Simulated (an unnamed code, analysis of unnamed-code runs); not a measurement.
## Migration in Zn3SbN3 (Cm): Zn_i hop between interstitial places, charge 0

Wanted: path and barrier of a jump of Zn in Zn3SbN3 (Cm) at charge 0. The case: Zn_i hop between interstitial places, in a cell of 56 host atoms with 1 Zn put in.

Main program and level: unnamed code; plane-wave PAW DFT, PBEsol; nudged elastic band between two relaxed defect structures.

## Step 1: Set-up

The cell holds 57 atoms: 25 Zn, 8 Sb and 24 N. Its edges and angles: a = 9.402 Å, b = 9.402 Å, c = 11.075 Å, α = 114.5°, β = 114.5°, γ = 88.1°. It derives from Zn3SbN3 (space group Cm). Nearest the centre at fractional (0.309, 0.393, 0.095): Zn57 at 0.94 Å, Zn16 at 2.01 Å, Zn8 at 2.02 Å, Sb11 at 2.44 Å, N20 at 2.63 Å, N12 at 2.71 Å, N7 at 2.75 Å, N21 at 2.80 Å.

As a file:

```xyz
57
Lattice="6.7597 -6.5343 0.0061 6.7597 6.5343 0.0061 -6.3964 0.0000 9.0407" Properties=species:S:1:pos:R:3 pbc="T T T"
Zn   -0.4041    0.0000    3.9840
Zn    1.6064   -1.4483    2.1727
Zn    1.6064    1.4483    2.1727
Sb    3.1510    0.0000    4.5261
N    -0.0531    1.7319    3.1623
N    -0.0531   -1.7319    3.1623
N     1.4415    0.0000    0.8548
Zn   -3.6023    0.0000    8.5043
Zn   -1.5918   -1.4483    6.6930
Zn   -1.5918    1.4483    6.6930
Sb   -0.0471    0.0000    9.0464
N    -3.2513    1.7319    7.6827
N    -3.2513   -1.7319    7.6827
N    -1.7566    0.0000    5.3751
Zn    2.9758    3.2672    3.9871
Zn    4.9862    1.8189    2.1758
Zn    4.9862    4.7155    2.1758
Sb    6.5309    3.2672    4.5292
N     3.3267    4.9991    3.1654
N     3.3267    1.5352    3.1654
N     4.8214    3.2672    0.8578
Zn   -0.2224    3.2672    8.5074
Zn    1.7880    1.8189    6.6961
Zn    1.7880    4.7155    6.6961
Sb    3.3327    3.2672    9.0495
N     0.1286    4.9991    7.6857
N     0.1286    1.5352    7.6857
N     1.6232    3.2672    5.3782
Zn    2.9758   -3.2672    3.9871
Zn    4.9862   -4.7155    2.1758
Zn    4.9862   -1.8189    2.1758
Sb    6.5309   -3.2672    4.5292
N     3.3267   -1.5352    3.1654
N     3.3267   -4.9991    3.1654
N     4.8214   -3.2672    0.8578
Zn   -0.2224   -3.2672    8.5074
Zn    1.7880   -4.7155    6.6961
Zn    1.7880   -1.8189    6.6961
Sb    3.3327   -3.2672    9.0495
N     0.1286   -1.5352    7.6857
N     0.1286   -4.9991    7.6857
N     1.6232   -3.2672    5.3782
Zn    6.3557    0.0000    3.9901
Zn    8.3661   -1.4483    2.1788
Zn    8.3661    1.4483    2.1788
Sb    9.9108    0.0000    4.5322
N     6.7066    1.7319    3.1684
N     6.7066   -1.7319    3.1684
N     8.2013    0.0000    0.8609
Zn    3.1575    0.0000    8.5105
Zn    5.1679   -1.4483    6.6992
Zn    5.1679    1.4483    6.6992
Sb    6.7126    0.0000    9.0526
N     3.5084    1.7319    7.6888
N     3.5084   -1.7319    7.6888
N     5.0031    0.0000    5.3812
Zn    3.7657    0.0000    1.5349
```

The cell's shortest repeat is 9.4 Å.

## Step 2: Relaxation of the start point, charge 0

The ends come first: from an unrelaxed start the top is counted from too high an energy, and the barrier comes out too low. Small random displacements break the symmetry of the ideal sites, so that the defect can distort if it gains by it.

q0.start/input.yaml

```yaml
crystal:
  lattice:
    - [6.75971426, -6.53433939, 0.00612541]
    - [6.75971426, 6.53433939, 0.00612541]
    - [-6.39637934, 0.0, 9.04065438]
  atoms:
    - { symbol: Zn, position: [0.17849326, 0.17849326, 0.44043488] }
    - { symbol: Zn, position: [0.34319894, 0.12155238, 0.24001245] }
    - { symbol: Zn, position: [0.12155238, 0.34319894, 0.24001245] }
    - { symbol: Sb, position: [0.46963901, 0.46963901, 0.50000293] }
    - { symbol: "N", position: [0.02893677, 0.29398648, 0.34957044] }
    - { symbol: "N", position: [0.29398648, 0.02893677, 0.34957044] }
    - { symbol: "N", position: [0.15126316, 0.15126316, 0.09434241] }
    - { symbol: Zn, position: [0.17849326, 0.17849326, 0.94043488] }
    - { symbol: Zn, position: [0.34319894, 0.12155238, 0.74001245] }
    - { symbol: Zn, position: [0.12155238, 0.34319894, 0.74001245] }
    - { symbol: Sb, position: [0.46963901, 0.46963901, 1.00000293] }
    - { symbol: "N", position: [0.02893677, 0.29398648, 0.84957044] }
    - { symbol: "N", position: [0.29398648, 0.02893677, 0.84957044] }
    - { symbol: "N", position: [0.15126316, 0.15126316, 0.59434241] }
    - { symbol: Zn, position: [0.17849326, 0.67849326, 0.44043488] }
    - { symbol: Zn, position: [0.34319894, 0.62155238, 0.24001245] }
    - { symbol: Zn, position: [0.12155238, 0.84319894, 0.24001245] }
    - { symbol: Sb, position: [0.46963901, 0.96963901, 0.50000293] }
    - { symbol: "N", position: [0.02893677, 0.79398648, 0.34957044] }
    - { symbol: "N", position: [0.29398648, 0.52893677, 0.34957044] }
    - { symbol: "N", position: [0.15126316, 0.65126316, 0.09434241] }
    - { symbol: Zn, position: [0.17849326, 0.67849326, 0.94043488] }
    - { symbol: Zn, position: [0.34319894, 0.62155238, 0.74001245] }
    - { symbol: Zn, position: [0.12155238, 0.84319894, 0.74001245] }
    - { symbol: Sb, position: [0.46963901, 0.96963901, 1.00000293] }
    - { symbol: "N", position: [0.02893677, 0.79398648, 0.84957044] }
    - { symbol: "N", position: [0.29398648, 0.52893677, 0.84957044] }
    - { symbol: "N", position: [0.15126316, 0.65126316, 0.59434241] }
    - { symbol: Zn, position: [0.67849326, 0.17849326, 0.44043488] }
    - { symbol: Zn, position: [0.84319894, 0.12155238, 0.24001245] }
    - { symbol: Zn, position: [0.62155238, 0.34319894, 0.24001245] }
    - { symbol: Sb, position: [0.96963901, 0.46963901, 0.50000293] }
    - { symbol: "N", position: [0.52893677, 0.29398648, 0.34957044] }
    - { symbol: "N", position: [0.79398648, 0.02893677, 0.34957044] }
    - { symbol: "N", position: [0.65126316, 0.15126316, 0.09434241] }
    - { symbol: Zn, position: [0.67849326, 0.17849326, 0.94043488] }
    - { symbol: Zn, position: [0.84319894, 0.12155238, 0.74001245] }
    - { symbol: Zn, position: [0.62155238, 0.34319894, 0.74001245] }
    - { symbol: Sb, position: [0.96963901, 0.46963901, 1.00000293] }
    - { symbol: "N", position: [0.52893677, 0.29398648, 0.84957044] }
    - { symbol: "N", position: [0.79398648, 0.02893677, 0.84957044] }
    - { symbol: "N", position: [0.65126316, 0.15126316, 0.59434241] }
    - { symbol: Zn, position: [0.67849326, 0.67849326, 0.44043488] }
    - { symbol: Zn, position: [0.84319894, 0.62155238, 0.24001245] }
    - { symbol: Zn, position: [0.62155238, 0.84319894, 0.24001245] }
    - { symbol: Sb, position: [0.96963901, 0.96963901, 0.50000293] }
    - { symbol: "N", position: [0.52893677, 0.79398648, 0.34957044] }
    - { symbol: "N", position: [0.79398648, 0.52893677, 0.34957044] }
    - { symbol: "N", position: [0.65126316, 0.65126316, 0.09434241] }
    - { symbol: Zn, position: [0.67849326, 0.67849326, 0.94043488] }
    - { symbol: Zn, position: [0.84319894, 0.62155238, 0.74001245] }
    - { symbol: Zn, position: [0.62155238, 0.84319894, 0.74001245] }
    - { symbol: Sb, position: [0.96963901, 0.96963901, 1.00000293] }
    - { symbol: "N", position: [0.52893677, 0.79398648, 0.84957044] }
    - { symbol: "N", position: [0.79398648, 0.52893677, 0.84957044] }
    - { symbol: "N", position: [0.65126316, 0.65126316, 0.59434241] }
    - { symbol: Zn, position: [0.358636, 0.358636, 0.169296] }
basis:
  ecutwfc: 420
  xc_grid: 2
hamiltonian:
  xc: pbesol
kpoints:
  mp_grid: { grid: [1, 1, 1], shift: [0.25, 0.25, 0.25] }
scf:
  occupations: { method: fixed }
  max_iter: 150
output:
  forces: true
relax:
  f_tol: 0.02
  max_steps: 70
  random_displacement: { amplitude: 0.03, seed: 147 }
```

Command:

```console
$ dft run input.yaml --threads 32 --pin off --max-ram 84787MiB --backend cuda --events-out ev --progress --plain --runs-dir out --max-vram 78GiB
```

Output:

```text
[...]
Engine: dft, aarch64-unknown-linux-gnu
[...]
Pseudopotential: Zn, paw, valence charge 12, recommended cutoff 420 eV (normal), Zn.paw
Pseudopotential: Sb, paw, valence charge 15, recommended cutoff 420 eV (normal), Sb.paw
Pseudopotential: N, paw, valence charge 5, recommended cutoff 420 eV (normal), N.paw
Functional definition: PBEsol
[...]
Crystal: 57 atoms, lattice volume = 799.168 Å³
Basis set: ecut = 420 eV, 15649 PW (Γ), exchange–correlation on 128×128×150 points (8 copies of the dense FFT grid, shifted against one another)
Bands: 327, of which v1, the nominal top of the filled ones, is band 270 counted from 1 (269 counted from 0)
[...]
k-points: 1
[...]
SCF 1 converged in 8 iterations: F = -142364.247119 eV  dr2 = 2.73e-6
[...]
relax step   1: F+E_penalty+E_count = -142364.24711872 eV  Δ(F+E_penalty+E_count) = +0.000e0 eV  max|allowed force component| = 1.813e0 eV/Å  Δτ_max = 0.0000 Å  (8 SCF iters, dr2 threshold 1.00e-5 eV, [...]
[...]
SCF iter   2: F=—  HF=-142364.900131 eV  |F-HF|=—  |Δ(HF+E_count)|=   3.31e-2  Δρ=3.16e-3  dr2=5.24e-2  ethr=3.54e-5  ⟨swp⟩=2.0  Hψ=506  notcnv=0  defer=55
[...]
SCF iter   6: F=-142364.888811 eV  HF=-142364.888812 eV  |F-HF|=1.55e-6  |Δ(HF+E_count)|=   7.24e-5  Δρ=5.54e-5  dr2=2.55e-5  ethr=1.85e-8  ⟨swp⟩=3.0  Hψ=1133  notcnv=0
[...]
SCF 5 converged in 10 iterations: F = -142365.251475 eV  dr2 = 4.54e-8
[...]
SCF 7 converged in 6 iterations: F = -142365.256592 eV  dr2 = 7.06e-8
relax step   7: F+E_penalty+E_count = -142365.25659235 eV  Δ(F+E_penalty+E_count) = -7.538e-4 eV  max|allowed force component| = 6.068e-3 eV/Å  Δτ_max = 0.0077 Å  (6 SCF iters, accepted)
SCF converged after 6 iterations
[...]
```

It took 4.4 s on 1 × NVIDIA GB200 with 32 threads of Arm Neoverse V2, shared host; peak memory 1.3 GiB.

Relaxation path:

```
step  energy less that of the first step (eV)  largest force component (eV/Å)
   1                                   0.0000                          1.8134
   2                                  -0.6417                          0.8482
   3                                  -0.9504                          0.3318
   4                                  -0.8014                          0.5764
   5                                  -1.0044                          0.0606
   6                                  -1.0087                          0.0336
   7                                  -1.0095                          0.0061
```

Relaxation step 4 was tried and not accepted.

The atoms that moved most (Å, from the sites as typed, ahead of the random displacement, the mean shift of all atoms taken out):

```
atom      dx      dy      dz  length
Zn57  -0.148   0.000   0.208   0.255
 Sb4  -0.055  -0.001   0.151   0.161
 Zn2  -0.118  -0.074  -0.006   0.139
 Zn3  -0.117   0.072  -0.005   0.138
Zn31   0.066  -0.088  -0.015   0.111
Zn16   0.064   0.087  -0.014   0.109
Sb11   0.095  -0.001  -0.053   0.108
 N49   0.106  -0.001  -0.014   0.107
```

Neighbours of Zn57 at the end:

```
atom  distance (Å)
 N33         2.133
 N20         2.136
  N7         2.317
Zn16         2.420
Zn31         2.422
 Zn8         2.431
 Zn3         2.650
 Zn2         2.652
```

Numbers from this step:

| Quantity | Value |
| --- | --- |
| free energy | -142365.2566 eV |
| r.m.s. move of the farther half of the atoms | 0.03813 Å |
| largest move from the ideal geometry of this structure, a common shift of the far atoms taken out | 0.2563 Å |

The relaxation gained 1.009 eV and ended with a largest force component of 0.0061 eV/Å.

## Step 3: Relaxation of the end point, charge 0

The end point is relaxed in the same cell and settings, so that the two energies compare. Atoms more than 3.2 Å from the middle of the hop start where the first relaxation left them, the nearer ones on or close to their ideal places, with small random displacements.

q0.end/input.yaml

```yaml
crystal:
  lattice:
    - [6.75971426, -6.53433939, 0.00612541]
    - [6.75971426, 6.53433939, 0.00612541]
    - [-6.39637934, 0.0, 9.04065438]
  atoms:
    - { symbol: Zn, position: [0.17640091, 0.17661822, 0.4394158] }
    - { symbol: Zn, position: [0.33960714, 0.10683351, 0.23924158] }
    - { symbol: Zn, position: [0.12155238, 0.34319894, 0.24001245] }
    - { symbol: Sb, position: [0.47323983, 0.47334509, 0.51658363] }
    - { symbol: "N", position: [0.02413694, 0.2918835, 0.35281722] }
    - { symbol: "N", position: [0.29158638, 0.0243269, 0.35275189] }
    - { symbol: "N", position: [0.15126316, 0.15126316, 0.09434241] }
    - { symbol: Zn, position: [0.17849326, 0.17849326, 0.94043488] }
    - { symbol: Zn, position: [0.34349089, 0.1223946, 0.73844628] }
    - { symbol: Zn, position: [0.12193372, 0.3439078, 0.73835944] }
    - { symbol: Sb, position: [0.46963901, 0.46963901, 1.00000293] }
    - { symbol: "N", position: [0.02893677, 0.29398648, 0.84957044] }
    - { symbol: "N", position: [0.29195562, 0.02580166, 0.84364524] }
    - { symbol: "N", position: [0.15160344, 0.15197911, 0.59381347] }
    - { symbol: Zn, position: [0.17405204, 0.67660948, 0.43764599] }
    - { symbol: Zn, position: [0.34319894, 0.62155238, 0.24001245] }
    - { symbol: Zn, position: [0.11638532, 0.84161172, 0.2392532] }
    - { symbol: Sb, position: [0.47169511, 0.9705761, 0.50449214] }
    - { symbol: "N", position: [0.02657649, 0.79346907, 0.35017833] }
    - { symbol: "N", position: [0.29398648, 0.52893677, 0.34957044] }
    - { symbol: "N", position: [0.15126316, 0.65126316, 0.09434241] }
    - { symbol: Zn, position: [0.17863337, 0.67883882, 0.93746731] }
    - { symbol: Zn, position: [0.3446188, 0.62416061, 0.73941276] }
    - { symbol: Zn, position: [0.12112756, 0.84224344, 0.73738329] }
    - { symbol: Sb, position: [0.46815053, 0.9724309, 0.99845449] }
    - { symbol: "N", position: [0.02935398, 0.79507109, 0.84823743] }
    - { symbol: "N", position: [0.29146418, 0.52991349, 0.84452386] }
    - { symbol: "N", position: [0.15248361, 0.65145184, 0.59371733] }
    - { symbol: Zn, position: [0.67621106, 0.17423803, 0.43738537] }
    - { symbol: Zn, position: [0.841394, 0.11666641, 0.23920555] }
    - { symbol: Zn, position: [0.62155238, 0.34319894, 0.24001245] }
    - { symbol: Sb, position: [0.97036212, 0.47200355, 0.50455345] }
    - { symbol: "N", position: [0.52282129, 0.29335634, 0.35469923] }
    - { symbol: "N", position: [0.79313702, 0.02675714, 0.35001357] }
    - { symbol: "N", position: [0.65579238, 0.14939341, 0.09206111] }
    - { symbol: Zn, position: [0.67863887, 0.1788276, 0.93728044] }
    - { symbol: Zn, position: [0.84199143, 0.12115666, 0.73710557] }
    - { symbol: Zn, position: [0.62395889, 0.34481559, 0.73921471] }
    - { symbol: Sb, position: [0.96963901, 0.46963901, 1.00000293] }
    - { symbol: "N", position: [0.52966306, 0.29158558, 0.84427065] }
    - { symbol: "N", position: [0.79484956, 0.0295148, 0.84808817] }
    - { symbol: "N", position: [0.65115432, 0.15261227, 0.59349387] }
    - { symbol: Zn, position: [0.67212209, 0.67237315, 0.43718719] }
    - { symbol: Zn, position: [0.84044742, 0.62250455, 0.23995463] }
    - { symbol: Zn, position: [0.62235387, 0.84048687, 0.23997903] }
    - { symbol: Sb, position: [0.97047547, 0.9708407, 0.50268679] }
    - { symbol: "N", position: [0.52950031, 0.79615301, 0.35223331] }
    - { symbol: "N", position: [0.79598018, 0.52984015, 0.352282] }
    - { symbol: "N", position: [0.65816475, 0.65828236, 0.09271338] }
    - { symbol: Zn, position: [0.68433111, 0.6845496, 0.93875277] }
    - { symbol: Zn, position: [0.84564347, 0.62169644, 0.74001955] }
    - { symbol: Zn, position: [0.62142234, 0.84582571, 0.73992804] }
    - { symbol: Sb, position: [0.96723656, 0.96751072, 0.99687569] }
    - { symbol: "N", position: [0.52896037, 0.79677121, 0.84979848] }
    - { symbol: "N", position: [0.79657884, 0.52917132, 0.84983979] }
    - { symbol: "N", position: [0.65154147, 0.6517076, 0.59649443] }
    - { symbol: Zn, position: [0.2596, 0.4277, 0.0217] }
basis:
  ecutwfc: 420
  xc_grid: 2
hamiltonian:
  xc: pbesol
kpoints:
  mp_grid: { grid: [1, 1, 1], shift: [0.25, 0.25, 0.25] }
scf:
  occupations: { method: fixed }
  max_iter: 150
output:
  forces: true
relax:
  f_tol: 0.02
  max_steps: 70
  random_displacement: { amplitude: 0.01, seed: 147 }
```

Output:

```text
[...]
Crystal: 57 atoms, lattice volume = 799.168 Å³
Basis set: ecut = 420 eV, 15649 PW (Γ), exchange–correlation on 128×128×150 points (8 copies of the dense FFT grid, shifted against one another)
Bands: 327, of which v1, the nominal top of the filled ones, is band 270 counted from 1 (269 counted from 0)
[...]
k-points: 1
[...]
SCF iter   2: F=—  HF=-142361.822519 eV  |F-HF|=—  |Δ(HF+E_count)|=   3.41e-1  Δρ=3.46e-3  dr2=9.36e-2  ethr=2.78e-4  ⟨swp⟩=2.0  Hψ=569  notcnv=0  defer=55
[...]
SCF iter   9: F=-142361.798365 eV  HF=-142361.798364 eV  |F-HF|=1.41e-7  |Δ(HF+E_count)|=   7.84e-7  Δρ=1.63e-5  dr2=2.54e-6  ethr=1.85e-9  ⟨swp⟩=4.0  Hψ=1077  notcnv=0
SCF 1 converged in 9 iterations: F = -142361.798365 eV  dr2 = 2.54e-6
[...]
relax step   1: F+E_penalty+E_count = -142361.79836464 eV  Δ(F+E_penalty+E_count) = +0.000e0 eV  max|allowed force component| = 6.989e0 eV/Å  Δτ_max = 0.0000 Å  (9 SCF iters, dr2 threshold 1.00e-5 eV, [...]
[...]
relax step   3: F+E_penalty+E_count = -142364.18779506 eV  Δ(F+E_penalty+E_count) = -5.953e-1 eV  max|allowed force component| = 4.967e-1 eV/Å  Δτ_max = 0.1232 Å  (6 SCF iters, dr2 threshold 1.00e-4 e [...]
[...]
SCF 5 converged in 10 iterations: F = -142364.306637 eV  dr2 = 6.50e-8
[...]
SCF 9 converged in 8 iterations: F = -142364.329858 eV  dr2 = 5.40e-8
[...]
SCF 11 converged in 2 iterations: F = -142364.330569 eV  dr2 = 4.07e-8
[...]
SCF converged after 2 iterations
[...]
```

Elapsed: 6.1 s, on 1 × NVIDIA GB200 with 32 threads; peak memory 1.3 GiB; 24 s of CPU time.

Relaxation path:

```
step  energy less that of the first step (eV)  largest force component (eV/Å)
   1                                   0.0000                          6.9892
   2                                  -1.7942                          1.5888
   3                                  -2.3894                          0.4967
   4                                  -2.2797                          0.6263
   5                                  -2.5083                          0.2332
   6                                  -2.5129                          0.1798
   7                                  -2.5241                          0.0776
   8                                  -2.5290                          0.0460
   9                                  -2.5315                          0.0419
  10                                  -2.5322                          0.0178
  11                                  -2.5322                          0.0178
```

Relaxation step 4 was tried and not accepted.

The atoms that moved most (Å, from the sites as typed, ahead of the random displacement):

```
atom      dx      dy      dz  length
Sb11   0.179  -0.324   0.093   0.382
Sb39  -0.153   0.187  -0.055   0.248
Zn16  -0.072   0.009   0.235   0.246
 N27  -0.067  -0.103   0.211   0.245
Zn38   0.000   0.065  -0.182   0.193
Zn57  -0.020   0.188  -0.005   0.189
 N33   0.115  -0.025  -0.127   0.173
 N20  -0.111   0.024   0.126   0.170
```

Neighbours of Zn57 at the end:

```
atom  distance (Å)
 N12         2.139
 N21         2.153
Zn16         2.321
 Zn8         2.369
 N27         2.432
Sb11         2.602
Zn10         2.622
Zn22         2.702
Sb39         2.748
```

This step gave:

```
free energy                                                                                       : -142364.3306 eV
r.m.s. move of the farther half of the atoms                                                      : 0.08324 Å
largest move from the ideal geometry of this structure, a common shift of the far atoms taken out : 0.3783 Å
```

The relaxation gained 2.532 eV and ended with a largest force component of 0.018 eV/Å. The end lies 0.926 eV above the start.

(Part 1 of 3 ends here.)

[Logs are printed without paths, hosts, clocks, repeated set-up lines and the standing remarks that a program may print on its own settings, such as how far it seeks lower states.]

[Hosts, paths, dates, database ids (printed as entryN), source tags and the programs' standing remarks are cut or masked in the printed files.]
